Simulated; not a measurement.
```xyz
10
Lattice="4.681 0.000 0.000 0.000 3.310 0.000 0.000 0.000 26.106" Properties=species:S:1:pos:R:3 subject="Simulated STM of Cr monolayer on Ta(110), started ferromagnetic" method="plane-wave DFT, PBE, built-in PAW; Tersoff-Hamann images (and 1 further level or step)" program="unnamed code" settings_of_one_run="cutoff 420 eV, 14×18×1 k-mesh, Fermi-Dirac occupations, smearing width 0.05 eV, collinear spin, surface Cr monolayer on Ta(110), started ferromagnetic, biases (-0.1, -0.5, -1, 0.1, 0.5, 1) V, heights (3.5) Å, starting moments 0 0 0 0 0 0 0 0 3 3 μB" cost="4 runs, 24 min in all on 4 threads of Arm Neoverse V2, shared host (the runs of this entry)" notes="In doubt: warnings of the run leave room for a lower electronic state, so energies may not be the lowest and differences between runs may mislead. The run is spin-polarised, with a total moment of 1.34 μB a cell (absolute 1.97). The program’s warnings: look outside group, minimisation memory short and other magnetic order. Windows of 0.1 eV or less hold few states of the mesh, so their images are sensitive to sampling. The in-plane cell was held at the value typed in, not relaxed. Spin-orbit coupling is left out, which matters for the bands of elements this heavy. The program flags that a lower electronic or magnetic state may exist in some of these runs, so differences between them are in doubt." work_function="4.12 eV" filled_states_sample_bias_minus_0p1_v_setpoint_the_mean_density_at_3p5_a="corrugation 0.073 Å, highest over Ta" filled_states_sample_bias_minus_0p5_v_setpoint_the_mean_density_at_3p5_a="corrugation 0.064 Å, highest over Ta" filled_states_sample_bias_minus_1_v_setpoint_the_mean_density_at_3p5_a="corrugation 0.045 Å, highest over Ta" empty_states_sample_bias_plus_0p1_v_setpoint_the_mean_density_at_3p5_a="corrugation 0.032 Å, highest 0.9 Å off the nearest upper atom (Ta)" empty_states_sample_bias_plus_0p5_v_setpoint_the_mean_density_at_3p5_a="corrugation 0.025 Å, highest 1.4 Å off the nearest upper atom (Cr)" empty_states_sample_bias_plus_1_v_setpoint_the_mean_density_at_3p5_a="corrugation 0.041 Å, highest over Cr"
Ta    0.000    0.000    8.500
Ta    2.341    1.655    8.500
Ta    0.000    1.655   10.841
Ta    2.341    0.000   10.841
Ta    0.000    0.000   13.164
Ta    2.341    1.655   13.164
Ta    0.000    1.655   15.569
Ta    2.341    0.000   15.569
Cr    0.000    0.000   17.418
Cr    2.341    1.655   17.418
```

[Logs are printed without paths, hosts, clocks, repeated set-up lines and the standing remarks that a program may print on its own settings, such as how far it seeks lower states.]

[Hosts, paths, dates, database ids (printed as entryN), source tags and the programs' standing remarks are cut or masked in the printed files.]
